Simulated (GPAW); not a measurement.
# Ag chain with one Zn atom in line: current against bias, fitted and tested on a withheld row

System: Ag chain with one Zn atom in line, 12 Ag and 1 Zn in the cell. Cell as run: a = 9.000, b = 9.000, c = 34.470 Å, angles 90.0, 90.0, 90.0°, 13 atoms. From the study “The basis that the transmission of a Ag chain with one Zn atom in line needs”.

Method: GPAW LCAO, PAW setups; Landauer transmission from Green's functions with principal layers (ASE), zero bias; GPAW LCAO, PAW setups; Landauer transmission from Green's functions with principal layers (ASE), zero bias (GPAW 26.7.0). Settings shared by all rows: DZP basis, PBE, grid spacing 0.2 Å, smearing width 0.1 eV, energies (-2, 2, 0.05) eV, broadening 0.0001 eV, 1×1×3 SCF mesh, 11 k-points along the leads, period 10.64 Å, temperature 200 K. The geometry was built from estimated bond lengths and not relaxed, so the numbers describe this model structure. The currents use the zero-bias T(E) throughout, which holds only while the bias is small against the distance to the nearest feature.

Current through one cell, from the zero-bias transmission. not self-consistent under bias; the bias window is split evenly.

Results; the value marked ? is withheld:

```tsv
bias (V)	current (μA)
0.1	7.6
0.2	15.2
0.5	38.0
1	?
1.5	112.7
2	149.2
```

Choose a law, fit it, and give the withheld current (bias = 1 V).

**Law.** With a transmission fixed at zero bias and a window split evenly, the current is odd in the bias: the first term is the conductance and the next ones follow the change of the transmission across the window. In symbols, I = c1 V + c3 V³ + c5 V⁵, with current in μA.

**Fit.** Least squares on 5 rows gives c1 = 76.103, c3 = -0.5016 and c5 = 0.031444.

```tsv
bias (V)	computed	fit	computed − fit
0.1	7.6	7.61	-0.01
0.2	15.2	15.22	-0.02
0.5	38.0	37.99	0.01
1.5	112.7	112.70	0.00
2	149.2	149.20	0.00
```

In this fit the linear term is a conductance of 0.982 G₀ (G₀ = 77.48 μS).

**Prediction.** At bias = 1 V the law predicts 75.63 μA. The computed value is 75.7 μA, within one unit of its last digit of the prediction. The row lies between fitted rows, so this is an interpolation. The miss is of the size of the rounding of the printed values.

The run (GPAW, transmission, PBE, LCAO, ZnAg12, 13 atoms, k-mesh 1×1×3, basis dzp, transverse mesh 1×1) took 67 s on 1 thread of Arm Neoverse V2, shared host.

[Logs are printed without paths, hosts, clocks, repeated set-up lines and the standing remarks that a program may print on its own settings, such as how far it seeks lower states.]

[Hosts, paths, dates, database ids (printed as entryN), source tags and the programs' standing remarks are cut or masked in the printed files.]
